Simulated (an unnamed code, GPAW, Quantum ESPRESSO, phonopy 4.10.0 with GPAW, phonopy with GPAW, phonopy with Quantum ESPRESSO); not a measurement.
# NaH3Pb (Pm-3m): converging finite-displacement phonons, part 2 of 2

Which setting is enough for the force constants of NaH3Pb (Pm-3m)?

Quantum ESPRESSO 7.5; DFT PBE, scalar-relativistic, plane waves, JTH PAW pseudopotentials (first level; the others are named where they enter).

So far, highest optical zone-centre mode (no LO-TO term) (cm⁻¹): step 5 (from forces to phonons, Quantum ESPRESSO PBE (own cell)) 286; step 7 (from forces to phonons, cutoff 800 eV, PBE, phonopy 4.10.0 with GPAW) 288.

The structure was built from a prototype and need not be the compound's stable phase.

**8. Side by side: Quantum ESPRESSO PBE JTH PAW 50 (own cell) and GPAW PBE 800**

Both runs label their modes, so like is set beside like.

Worked out from the results:

| Quantity | Value |
| --- | --- |
| root-mean-square difference | 25.43 cm⁻¹ |
| largest difference | 50.61 cm⁻¹ |

Optical modes, paired by symmetry label. Frequencies side by side, by row:

```csv
q (reciprocal lattice),mode,Quantum ESPRESSO PBE JTH PAW 50 (own cell) (cm⁻¹),GPAW PBE 800 (cm⁻¹)
0 0 0,1,-677.6,-728.3
0 0 0,2,-677.6,-728.3
0 0 0,3,-677.6,-728.3
0 0 0,4,-120.6,-120.2
0 0 0,5,-120.6,-120.2
0 0 0,6,-120.6,-120.2
0 0 0,10,130.2,134.8
0 0 0,11,130.2,134.8
0 0 0,12,130.2,134.8
0 0 0,13,285.5,287.8
0 0 0,14,285.5,287.8
0 0 0,15,285.5,287.8
```

The largest difference on the solved modes is 50.6 cm⁻¹, 7.5 % of the first level's largest frequency in size, on a mode that goes from 678i to 728i cm⁻¹.

**9. Displaced cells, cutoff 200 eV**

forces.py reads:

```python
import os
import numpy as np
from ase.io import read, write
from gpaw import GPAW, PW, FermiDirac
from glob import glob
from ase.parallel import parprint, world

def calculator(label):
    return GPAW(mode=PW(200), xc='PBE', kpts={'size': (6, 6, 6), 'gamma': True}, occupations=FermiDirac(0.01),
                convergence={'forces': 1e-4, 'density': 1e-7}, maxiter=200, txt=label + '.txt')

forces = []
for name in sorted(glob('POSCAR-*')):
    atoms = read(name, format='vasp')
    atoms.calc = calculator(name.replace('POSCAR', 'disp'))
    forces.append(atoms.get_forces())
    parprint(name, 'energy', round(atoms.get_potential_energy(), 6), 'eV  largest force', round(float(abs(forces[-1]).max()), 5), 'eV/A', flush=True)
if world.rank == 0:
    np.save('forces.npy', np.array(forces))
```

POSCAR reads:

```
Na Pb H 
 1.0000000000000000
     4.4785746000000008    0.0000000000000000    0.0000000000000000
     0.0000000000000000    4.4785746000000008    0.0000000000000000
     0.0000000000000000    0.0000000000000000    4.4785746000000008
 Na  Pb  H  
   1   1   3
Direct
  0.0000000000000000  0.0000000000000000  0.0000000000000000
  0.5000000000000000  0.5000000000000000  0.5000000000000000
  0.5000000000000000  0.5000000000000000  0.0000000000000000
  0.5000000000000000  0.0000000000000000  0.5000000000000000
  0.0000000000000000  0.5000000000000000  0.5000000000000000
```

displace.py reads:

```python
import phonopy
from phonopy.interface.calculator import read_crystal_structure, write_supercells_with_displacements

cell, info = read_crystal_structure('POSCAR', interface_mode='vasp')
ph = phonopy.Phonopy(cell, supercell_matrix=[1, 1, 1], primitive_matrix='P')
ph.generate_displacements(distance=0.02)
write_supercells_with_displacements('vasp', ph.supercell, ph.supercells_with_displacements)
ph.save('phonopy_disp.yaml')
print(len(ph.supercells_with_displacements), 'displaced supercells of', len(ph.supercell), 'atoms')
```

On the command line:

```sh
$ python displace.py
$ mpirun -n 4 gpaw python forces.py
```

What it wrote:

```text
POSCAR-001 energy -12.395346 eV  largest force 0.00745 eV/A
POSCAR-002 energy -12.395271 eV  largest force 0.02491 eV/A
POSCAR-003 energy -12.395479 eV  largest force 0.02669 eV/A
```

The largest force components lie between 0.0075 and 0.027 eV/Å. The forces don't sum to zero: up to 0.0078 eV/Å is left over, a ripple of the grid that the frequencies inherit.

**10. Force constants by phonopy, cutoff 200 eV**

phonons.py reads:

```python
import numpy as np
import phonopy

ph = phonopy.load('phonopy_disp.yaml', produce_fc=False, is_nac=False)
f = np.load('forces.npy')
ph.forces = f - f.mean(axis=1, keepdims=True)
ph.produce_force_constants()
ph.symmetrize_force_constants()
ph.run_qpoints([[0, 0, 0]])
print('THz', np.round(ph.qpoints.frequencies[0], 3))
ph.set_irreps([0, 0, 0], degeneracy_tolerance=0.05)
ph.show_irreps()
```

On the command line:

```sh
$ python phonons.py
```

What it wrote:

```text
THz [-22.122 -22.122 -22.122  -3.92   -3.92   -3.92   -0.      0.      0.
   6.449   6.449   6.449   9.963   9.963   9.963]

-------------------------------
  Irreducible representations
-------------------------------
q-point: [0. 0. 0.]
Point group: m-3m
Point group at q-point: m-3m

Original rotation matrices:

     1         2         3         4         5         6
 --------  --------  --------  --------  --------  --------
  1  0  0  -1  0  0   0 -1  0   0  1  0  -1  0  0   1  0  0
  0  1  0   0 -1  0   1  0  0  -1  0  0   0 -1  0   0  1  0
  0  0  1   0  0 -1   0  0  1   0  0 -1   0  0  1   0  0 -1

     7         8         9        10        11        12
 --------  --------  --------  --------  --------  --------
[...]
13        14        15        16        17        18
 --------  --------  --------  --------  --------  --------
[...]
37        38        39        40        41        42
[...]
43        44        45        46        47        48
[...]
Transformation matrix:

 1.000  0.000  0.000
[...]
C2        sgd       C3        S6        C4        S4
[...]
C3        S6        C2        sgd       C3        S6
[...]
C4        S4        C3        S6        C4        S4
[...]
C3        S6        C2        sgd       C3        S6
 --------  --------  --------  --------  --------  --------
[...]
C2        sgd       C3        S6        C4        S4
 --------  --------  --------  --------  --------  --------
[...]
0  0 -1   0  0  1   0  0 -1   0  0  1   0  0 -1   0  0  1
  0 -1  0   0  1  0  -1  0  0   1  0  0   0  1  0   0 -1  0

Character table:

  1 ( -22.122): T1u
    ( 3,   0.0) ( 3, 180.0) ( 1,   0.0) ( 1, 180.0) ( 1, 180.0) ( 1,   0.0)
    ( 1,   0.0) ( 1, 180.0) ( 1, 180.0) ( 1,   0.0) ( 1, 180.0) ( 1,   0.0)
    ( 1, 180.0) ( 1,   0.0) ( 1, 180.0) ( 1,   0.0) ( 0,   0.0) ( 0,   0.0)
[...]
4 (  -3.920): T1u
[...]
7 (   0.000): T1u
[...]
10 (   6.449): T1u
[...]
13 (   9.963): T2u
[...]
( 0,   0.0) ( 0,   0.0) ( 1,   0.0) ( 1, 180.0) ( 0,   0.0) ( 0,   0.0)
    ( 1,   0.0) ( 1, 180.0) ( 0,   0.0) ( 0,   0.0) ( 1, 180.0) ( 1,   0.0)
```

The highest optical mode goes from 286 cm⁻¹ in the first run to 332 cm⁻¹ in the same cell.

**11. Side by side: Quantum ESPRESSO PBE JTH PAW 50 (own cell) and GPAW PBE 200**

Numbers from this step:

```
root-mean-square difference : 111.3 cm⁻¹
largest difference          : 202.1 cm⁻¹
```

Optical modes, paired by symmetry label. Frequencies side by side, by row:

```csv
q (reciprocal lattice),mode,Quantum ESPRESSO PBE JTH PAW 50 (own cell) (cm⁻¹),GPAW PBE 200 (cm⁻¹)
0 0 0,1,-677.6,-737.9
0 0 0,2,-677.6,-737.9
0 0 0,3,-677.6,-737.9
0 0 0,4,-120.6,-130.8
0 0 0,5,-120.6,-130.8
0 0 0,6,-120.6,-130.8
0 0 0,10,130.2,332.3
0 0 0,11,130.2,332.3
0 0 0,12,130.2,332.3
0 0 0,13,285.5,215.1
0 0 0,14,285.5,215.1
0 0 0,15,285.5,215.1
```

The largest difference on the solved modes is 202.1 cm⁻¹, 30 % of the first level's largest frequency in size, on a mode that goes from 130 to 332 cm⁻¹.

**12. Forces on displaced atoms, cutoff 300 eV**

forces.py: that of step 9 with these lines changed.

```diff
@@ -8,3 +8,3 @@
 def calculator(label):
-    return GPAW(mode=PW(200), xc='PBE', kpts={'size': (6, 6, 6), 'gamma': True}, occupations=FermiDirac(0.01),
+    return GPAW(mode=PW(300), xc='PBE', kpts={'size': (6, 6, 6), 'gamma': True}, occupations=FermiDirac(0.01),
                 convergence={'forces': 1e-4, 'density': 1e-7}, maxiter=200, txt=label + '.txt')
```

POSCAR is that of step 9.

displace.py is that of step 9.

On the command line:

```sh
$ python displace.py
$ mpirun -n 4 gpaw python forces.py
```

What it wrote:

```text
POSCAR-001 energy -13.239859 eV  largest force 0.00907 eV/A
POSCAR-002 energy -13.239741 eV  largest force 0.03348 eV/A
POSCAR-003 energy -13.240021 eV  largest force 0.02953 eV/A
```

The largest force components lie between 0.0091 and 0.033 eV/Å.

**13. From forces to phonons, cutoff 300 eV**

phonons.py is that of step 10.

On the command line:

```sh
$ python phonons.py
```

What it wrote:

```text
THz [-22.831 -22.831 -22.831  -3.657  -3.657  -3.657  -0.     -0.     -0.
   2.822   2.822   2.822   8.258   8.258   8.258]

-------------------------------
  Irreducible representations
-------------------------------
q-point: [0. 0. 0.]
Point group: m-3m
Point group at q-point: m-3m

Original rotation matrices:

     1         2         3         4         5         6
 --------  --------  --------  --------  --------  --------
  1  0  0  -1  0  0   0 -1  0   0  1  0  -1  0  0   1  0  0
  0  1  0   0 -1  0   1  0  0  -1  0  0   0 -1  0   0  1  0
  0  0  1   0  0 -1   0  0  1   0  0 -1   0  0  1   0  0 -1

     7         8         9        10        11        12
 --------  --------  --------  --------  --------  --------
[...]
13        14        15        16        17        18
 --------  --------  --------  --------  --------  --------
[...]
37        38        39        40        41        42
[...]
43        44        45        46        47        48
[...]
Transformation matrix:

 1.000  0.000  0.000
[...]
C2        sgd       C3        S6        C4        S4
[...]
C3        S6        C2        sgd       C3        S6
[...]
C4        S4        C3        S6        C4        S4
[...]
C3        S6        C2        sgd       C3        S6
 --------  --------  --------  --------  --------  --------
[...]
C2        sgd       C3        S6        C4        S4
 --------  --------  --------  --------  --------  --------
[...]
0  0 -1   0  0  1   0  0 -1   0  0  1   0  0 -1   0  0  1
  0 -1  0   0  1  0  -1  0  0   1  0  0   0  1  0   0 -1  0

Character table:

  1 ( -22.831): T1u
    ( 3,   0.0) ( 3, 180.0) ( 1,   0.0) ( 1, 180.0) ( 1, 180.0) ( 1,   0.0)
    ( 1,   0.0) ( 1, 180.0) ( 1, 180.0) ( 1,   0.0) ( 1, 180.0) ( 1,   0.0)
    ( 1, 180.0) ( 1,   0.0) ( 1, 180.0) ( 1,   0.0) ( 0,   0.0) ( 0,   0.0)
[...]
4 (  -3.657): T1u
[...]
7 (  -0.000): T1u
[...]
10 (   2.822): T2u
[...]
13 (   8.258): T1u
[...]
( 0,   0.0) ( 0,   0.0) ( 1, 180.0) ( 1,   0.0) ( 0,   0.0) ( 0,   0.0)
    ( 1, 180.0) ( 1,   0.0) ( 0,   0.0) ( 0,   0.0) ( 1,   0.0) ( 1, 180.0)
```

The highest optical mode goes from 286 cm⁻¹ in the first run to 275 cm⁻¹ in the same cell.

**14. The two compared: Quantum ESPRESSO PBE JTH PAW 50 (own cell) and GPAW PBE 300**

Worked out from the results:

```
root-mean-square difference : 45.97 cm⁻¹
largest difference          : 83.93 cm⁻¹
```

Optical modes, paired by symmetry label. Frequencies side by side, by row:

```csv
q (reciprocal lattice),mode,Quantum ESPRESSO PBE JTH PAW 50 (own cell) (cm⁻¹),GPAW PBE 300 (cm⁻¹)
0 0 0,1,-677.6,-761.6
0 0 0,2,-677.6,-761.6
0 0 0,3,-677.6,-761.6
0 0 0,4,-120.6,-122
0 0 0,5,-120.6,-122
0 0 0,6,-120.6,-122
0 0 0,10,130.2,94.13
0 0 0,11,130.2,94.13
0 0 0,12,130.2,94.13
0 0 0,13,285.5,275.4
0 0 0,14,285.5,275.4
0 0 0,15,285.5,275.4
```

The largest difference on the solved modes is 83.9 cm⁻¹, 12 % of the first level's largest frequency in size, on a mode that goes from 678i to 762i cm⁻¹.

**15. Forces on displaced atoms, cutoff 400 eV**

forces.py: that of step 12 with these lines changed.

```diff
@@ -8,3 +8,3 @@
 def calculator(label):
-    return GPAW(mode=PW(300), xc='PBE', kpts={'size': (6, 6, 6), 'gamma': True}, occupations=FermiDirac(0.01),
+    return GPAW(mode=PW(400), xc='PBE', kpts={'size': (6, 6, 6), 'gamma': True}, occupations=FermiDirac(0.01),
                 convergence={'forces': 1e-4, 'density': 1e-7}, maxiter=200, txt=label + '.txt')
```

POSCAR is that of step 12.

displace.py is that of step 12.

On the command line:

```sh
$ python displace.py
$ mpirun -n 4 gpaw python forces.py
```

What it wrote:

```text
POSCAR-001 energy -13.836983 eV  largest force 0.00914 eV/A
POSCAR-002 energy -13.836829 eV  largest force 0.03058 eV/A
POSCAR-003 energy -13.837119 eV  largest force 0.0265 eV/A
```

The largest force components lie between 0.0091 and 0.031 eV/Å.

**16. Force constants by phonopy, cutoff 400 eV**

phonons.py is that of step 13.

On the command line:

```sh
$ python phonons.py
```

What it wrote:

```text
THz [-21.61  -21.61  -21.61   -3.552  -3.552  -3.552  -0.     -0.      0.
   4.366   4.366   4.366   8.63    8.63    8.63 ]

-------------------------------
  Irreducible representations
-------------------------------
q-point: [0. 0. 0.]
Point group: m-3m
Point group at q-point: m-3m

Original rotation matrices:

     1         2         3         4         5         6
 --------  --------  --------  --------  --------  --------
  1  0  0  -1  0  0   0 -1  0   0  1  0  -1  0  0   1  0  0
  0  1  0   0 -1  0   1  0  0  -1  0  0   0 -1  0   0  1  0
  0  0  1   0  0 -1   0  0  1   0  0 -1   0  0  1   0  0 -1

     7         8         9        10        11        12
 --------  --------  --------  --------  --------  --------
[...]
13        14        15        16        17        18
 --------  --------  --------  --------  --------  --------
[...]
37        38        39        40        41        42
[...]
43        44        45        46        47        48
[...]
Transformation matrix:

 1.000  0.000  0.000
[...]
C2        sgd       C3        S6        C4        S4
[...]
C3        S6        C2        sgd       C3        S6
[...]
C4        S4        C3        S6        C4        S4
[...]
C3        S6        C2        sgd       C3        S6
 --------  --------  --------  --------  --------  --------
[...]
C2        sgd       C3        S6        C4        S4
 --------  --------  --------  --------  --------  --------
[...]
0  0 -1   0  0  1   0  0 -1   0  0  1   0  0 -1   0  0  1
  0 -1  0   0  1  0  -1  0  0   1  0  0   0  1  0   0 -1  0

Character table:

  1 ( -21.610): T1u
    ( 3,   0.0) ( 3, 180.0) ( 1,   0.0) ( 1, 180.0) ( 1, 180.0) ( 1,   0.0)
    ( 1,   0.0) ( 1, 180.0) ( 1, 180.0) ( 1,   0.0) ( 1, 180.0) ( 1,   0.0)
    ( 1, 180.0) ( 1,   0.0) ( 1, 180.0) ( 1,   0.0) ( 0,   0.0) ( 0,   0.0)
[...]
4 (  -3.552): T1u
[...]
7 (  -0.000): T1u
[...]
10 (   4.366): T2u
[...]
13 (   8.630): T1u
[...]
( 0,   0.0) ( 0,   0.0) ( 1, 180.0) ( 1,   0.0) ( 0,   0.0) ( 0,   0.0)
    ( 1, 180.0) ( 1,   0.0) ( 0,   0.0) ( 0,   0.0) ( 1,   0.0) ( 1, 180.0)
```

The highest optical mode goes from 285.5 cm⁻¹ in the first run to 287.9 cm⁻¹ in the same cell.

**17. Side by side: Quantum ESPRESSO PBE JTH PAW 50 (own cell) and GPAW PBE 400**

Numbers from this step:

| Item | Value |
| --- | --- |
| root-mean-square difference | 22.98 cm⁻¹ |
| largest difference | 43.19 cm⁻¹ |

Optical modes, paired by symmetry label. Frequencies side by side, by row:

```csv
q (reciprocal lattice),mode,Quantum ESPRESSO PBE JTH PAW 50 (own cell) (cm⁻¹),GPAW PBE 400 (cm⁻¹)
0 0 0,1,-677.6,-720.8
0 0 0,2,-677.6,-720.8
0 0 0,3,-677.6,-720.8
0 0 0,4,-120.6,-118.5
0 0 0,5,-120.6,-118.5
0 0 0,6,-120.6,-118.5
0 0 0,10,130.2,145.7
0 0 0,11,130.2,145.7
0 0 0,12,130.2,145.7
0 0 0,13,285.5,287.9
0 0 0,14,285.5,287.9
0 0 0,15,285.5,287.9
```

The largest difference on the solved modes is 43.2 cm⁻¹, 6.4 % of the first level's largest frequency in size, on a mode that goes from 678i to 721i cm⁻¹.

**18. Forces on displaced atoms, cutoff 550 eV**

forces.py: that of step 15 with these lines changed.

```diff
@@ -8,3 +8,3 @@
 def calculator(label):
-    return GPAW(mode=PW(400), xc='PBE', kpts={'size': (6, 6, 6), 'gamma': True}, occupations=FermiDirac(0.01),
+    return GPAW(mode=PW(550), xc='PBE', kpts={'size': (6, 6, 6), 'gamma': True}, occupations=FermiDirac(0.01),
                 convergence={'forces': 1e-4, 'density': 1e-7}, maxiter=200, txt=label + '.txt')
```

POSCAR is that of step 15.

displace.py is that of step 15.

On the command line:

```sh
$ python displace.py
$ mpirun -n 4 gpaw python forces.py
```

What it wrote:

```text
POSCAR-001 energy -13.974878 eV  largest force 0.00914 eV/A
POSCAR-002 energy -13.974727 eV  largest force 0.03119 eV/A
POSCAR-003 energy -13.975014 eV  largest force 0.02691 eV/A
```

The largest force components lie between 0.0091 and 0.031 eV/Å.

**19. From forces to phonons, cutoff 550 eV**

phonons.py is that of step 16.

On the command line:

```sh
$ python phonons.py
```

What it wrote:

```text
THz [-21.793 -21.793 -21.793  -3.586  -3.586  -3.586  -0.      0.      0.
   4.141   4.141   4.141   8.653   8.653   8.653]

-------------------------------
  Irreducible representations
-------------------------------
q-point: [0. 0. 0.]
Point group: m-3m
Point group at q-point: m-3m

Original rotation matrices:

     1         2         3         4         5         6
 --------  --------  --------  --------  --------  --------
  1  0  0  -1  0  0   0 -1  0   0  1  0  -1  0  0   1  0  0
  0  1  0   0 -1  0   1  0  0  -1  0  0   0 -1  0   0  1  0
  0  0  1   0  0 -1   0  0  1   0  0 -1   0  0  1   0  0 -1

     7         8         9        10        11        12
 --------  --------  --------  --------  --------  --------
[...]
13        14        15        16        17        18
 --------  --------  --------  --------  --------  --------
[...]
37        38        39        40        41        42
[...]
43        44        45        46        47        48
[...]
Transformation matrix:

 1.000  0.000  0.000
[...]
C2        sgd       C3        S6        C4        S4
[...]
C3        S6        C2        sgd       C3        S6
[...]
C4        S4        C3        S6        C4        S4
[...]
C3        S6        C2        sgd       C3        S6
 --------  --------  --------  --------  --------  --------
[...]
C2        sgd       C3        S6        C4        S4
 --------  --------  --------  --------  --------  --------
[...]
0  0 -1   0  0  1   0  0 -1   0  0  1   0  0 -1   0  0  1
  0 -1  0   0  1  0  -1  0  0   1  0  0   0  1  0   0 -1  0

Character table:

  1 ( -21.793): T1u
    ( 3,   0.0) ( 3, 180.0) ( 1,   0.0) ( 1, 180.0) ( 1, 180.0) ( 1,   0.0)
    ( 1,   0.0) ( 1, 180.0) ( 1, 180.0) ( 1,   0.0) ( 1, 180.0) ( 1,   0.0)
    ( 1, 180.0) ( 1,   0.0) ( 1, 180.0) ( 1,   0.0) ( 0,   0.0) ( 0,   0.0)
[...]
4 (  -3.586): T1u
[...]
7 (  -0.000): T1u
[...]
10 (   4.141): T2u
[...]
13 (   8.653): T1u
[...]
( 0,   0.0) ( 0,   0.0) ( 1, 180.0) ( 1,   0.0) ( 0,   0.0) ( 0,   0.0)
    ( 1, 180.0) ( 1,   0.0) ( 0,   0.0) ( 0,   0.0) ( 1,   0.0) ( 1, 180.0)
```

The highest optical mode goes from 286 cm⁻¹ in the first run to 289 cm⁻¹ in the same cell.

**20. Side by side: Quantum ESPRESSO PBE JTH PAW 50 (own cell) and GPAW PBE 550**

Numbers from this step:

- root-mean-square difference: 25 cm⁻¹
- largest difference: 49.28 cm⁻¹

Optical modes, paired by symmetry label. Frequencies side by side, by row:

```csv
q (reciprocal lattice),mode,Quantum ESPRESSO PBE JTH PAW 50 (own cell) (cm⁻¹),GPAW PBE 550 (cm⁻¹)
0 0 0,1,-677.6,-726.9
0 0 0,2,-677.6,-726.9
0 0 0,3,-677.6,-726.9
0 0 0,4,-120.6,-119.6
0 0 0,5,-120.6,-119.6
0 0 0,6,-120.6,-119.6
0 0 0,10,130.2,138.1
0 0 0,11,130.2,138.1
0 0 0,12,130.2,138.1
0 0 0,13,285.5,288.6
0 0 0,14,285.5,288.6
0 0 0,15,285.5,288.6
```

The largest difference on the solved modes is 49.3 cm⁻¹, 7.3 % of the first level's largest frequency in size, on a mode that goes from 678i to 727i cm⁻¹.

**21. All levels side by side**

Results are set side by side.

Optical modes at the zone centre, no LO-TO term. Levels:

```csv
level,volume (Å³/atom),highest (cm⁻¹),median (cm⁻¹),lowest optical (cm⁻¹),imaginary modes
Quantum ESPRESSO PBE JTH PAW 50 (own cell),17.97,285.5,4.8,-677.6,6
GPAW PBE 800,17.97,287.8,7.3,-728.3,6
GPAW PBE 200,17.97,332.3,42.2,-737.9,6
GPAW PBE 300,17.97,275.4,-13.9,-761.6,6
GPAW PBE 400,17.97,287.9,13.6,-720.8,6
GPAW PBE 550,17.97,288.6,9.2,-726.9,6
```

The highest mode spans 275.4 to 332.3 cm⁻¹ over the rows.

**22. Outcome**

```json
{
 "space group after relaxation": "Pm-3m",
 "highest and lowest optical mode, Quantum ESPRESSO PBE JTH PAW 50 (own cell)": "286 and -678 cm⁻¹",
 "highest and lowest optical mode, GPAW PBE 800": "288 and -728 cm⁻¹",
 "highest and lowest optical mode, GPAW PBE 200": "332 and -738 cm⁻¹",
 "highest and lowest optical mode, GPAW PBE 300": "275 and -762 cm⁻¹",
 "highest and lowest optical mode, GPAW PBE 400": "288 and -721 cm⁻¹",
 "highest and lowest optical mode, GPAW PBE 550": "289 and -727 cm⁻¹",
 "highest optical zone-centre mode (no LO-TO term) (first level)": "285.5 cm⁻¹"
}
```

Beside GPAW PBE 800, GPAW PBE 550 holds all modes within the tolerance of 7 cm⁻¹, while GPAW PBE 200 moves one by 197.5 cm⁻¹. Against the plane-wave reference GPAW PBE 800 misses by 3.8 % of its largest frequency in size (root mean square), an offset that the series doesn't resolve (program, basis, potentials). With Quantum ESPRESSO PBE the optical modes of NaH3Pb at the zone centre run from 678i to 286 cm⁻¹, so the structure is a saddle point at this level. Without the LO-TO term the highest polar mode is the transverse one. Every level has imaginary modes at the zone centre, so this structure is a saddle point. All members share one cell. These are harmonic frequencies at zero temperature: anharmonic shifts and linewidths and thermal expansion are left out. Spin-orbit coupling is left out, which can matter for the heavy elements here. The structure is a hypothetical one, built on a prototype.

[Host names and launcher messages were left out of these logs when they were recorded.]

[Logs are printed without paths, hosts, clocks, repeated set-up lines and the standing remarks that a program may print on its own settings, such as how far it seeks lower states.]

[Hosts, paths, dates, database ids (printed as entryN), source tags and the programs' standing remarks are cut or masked in the printed files.]
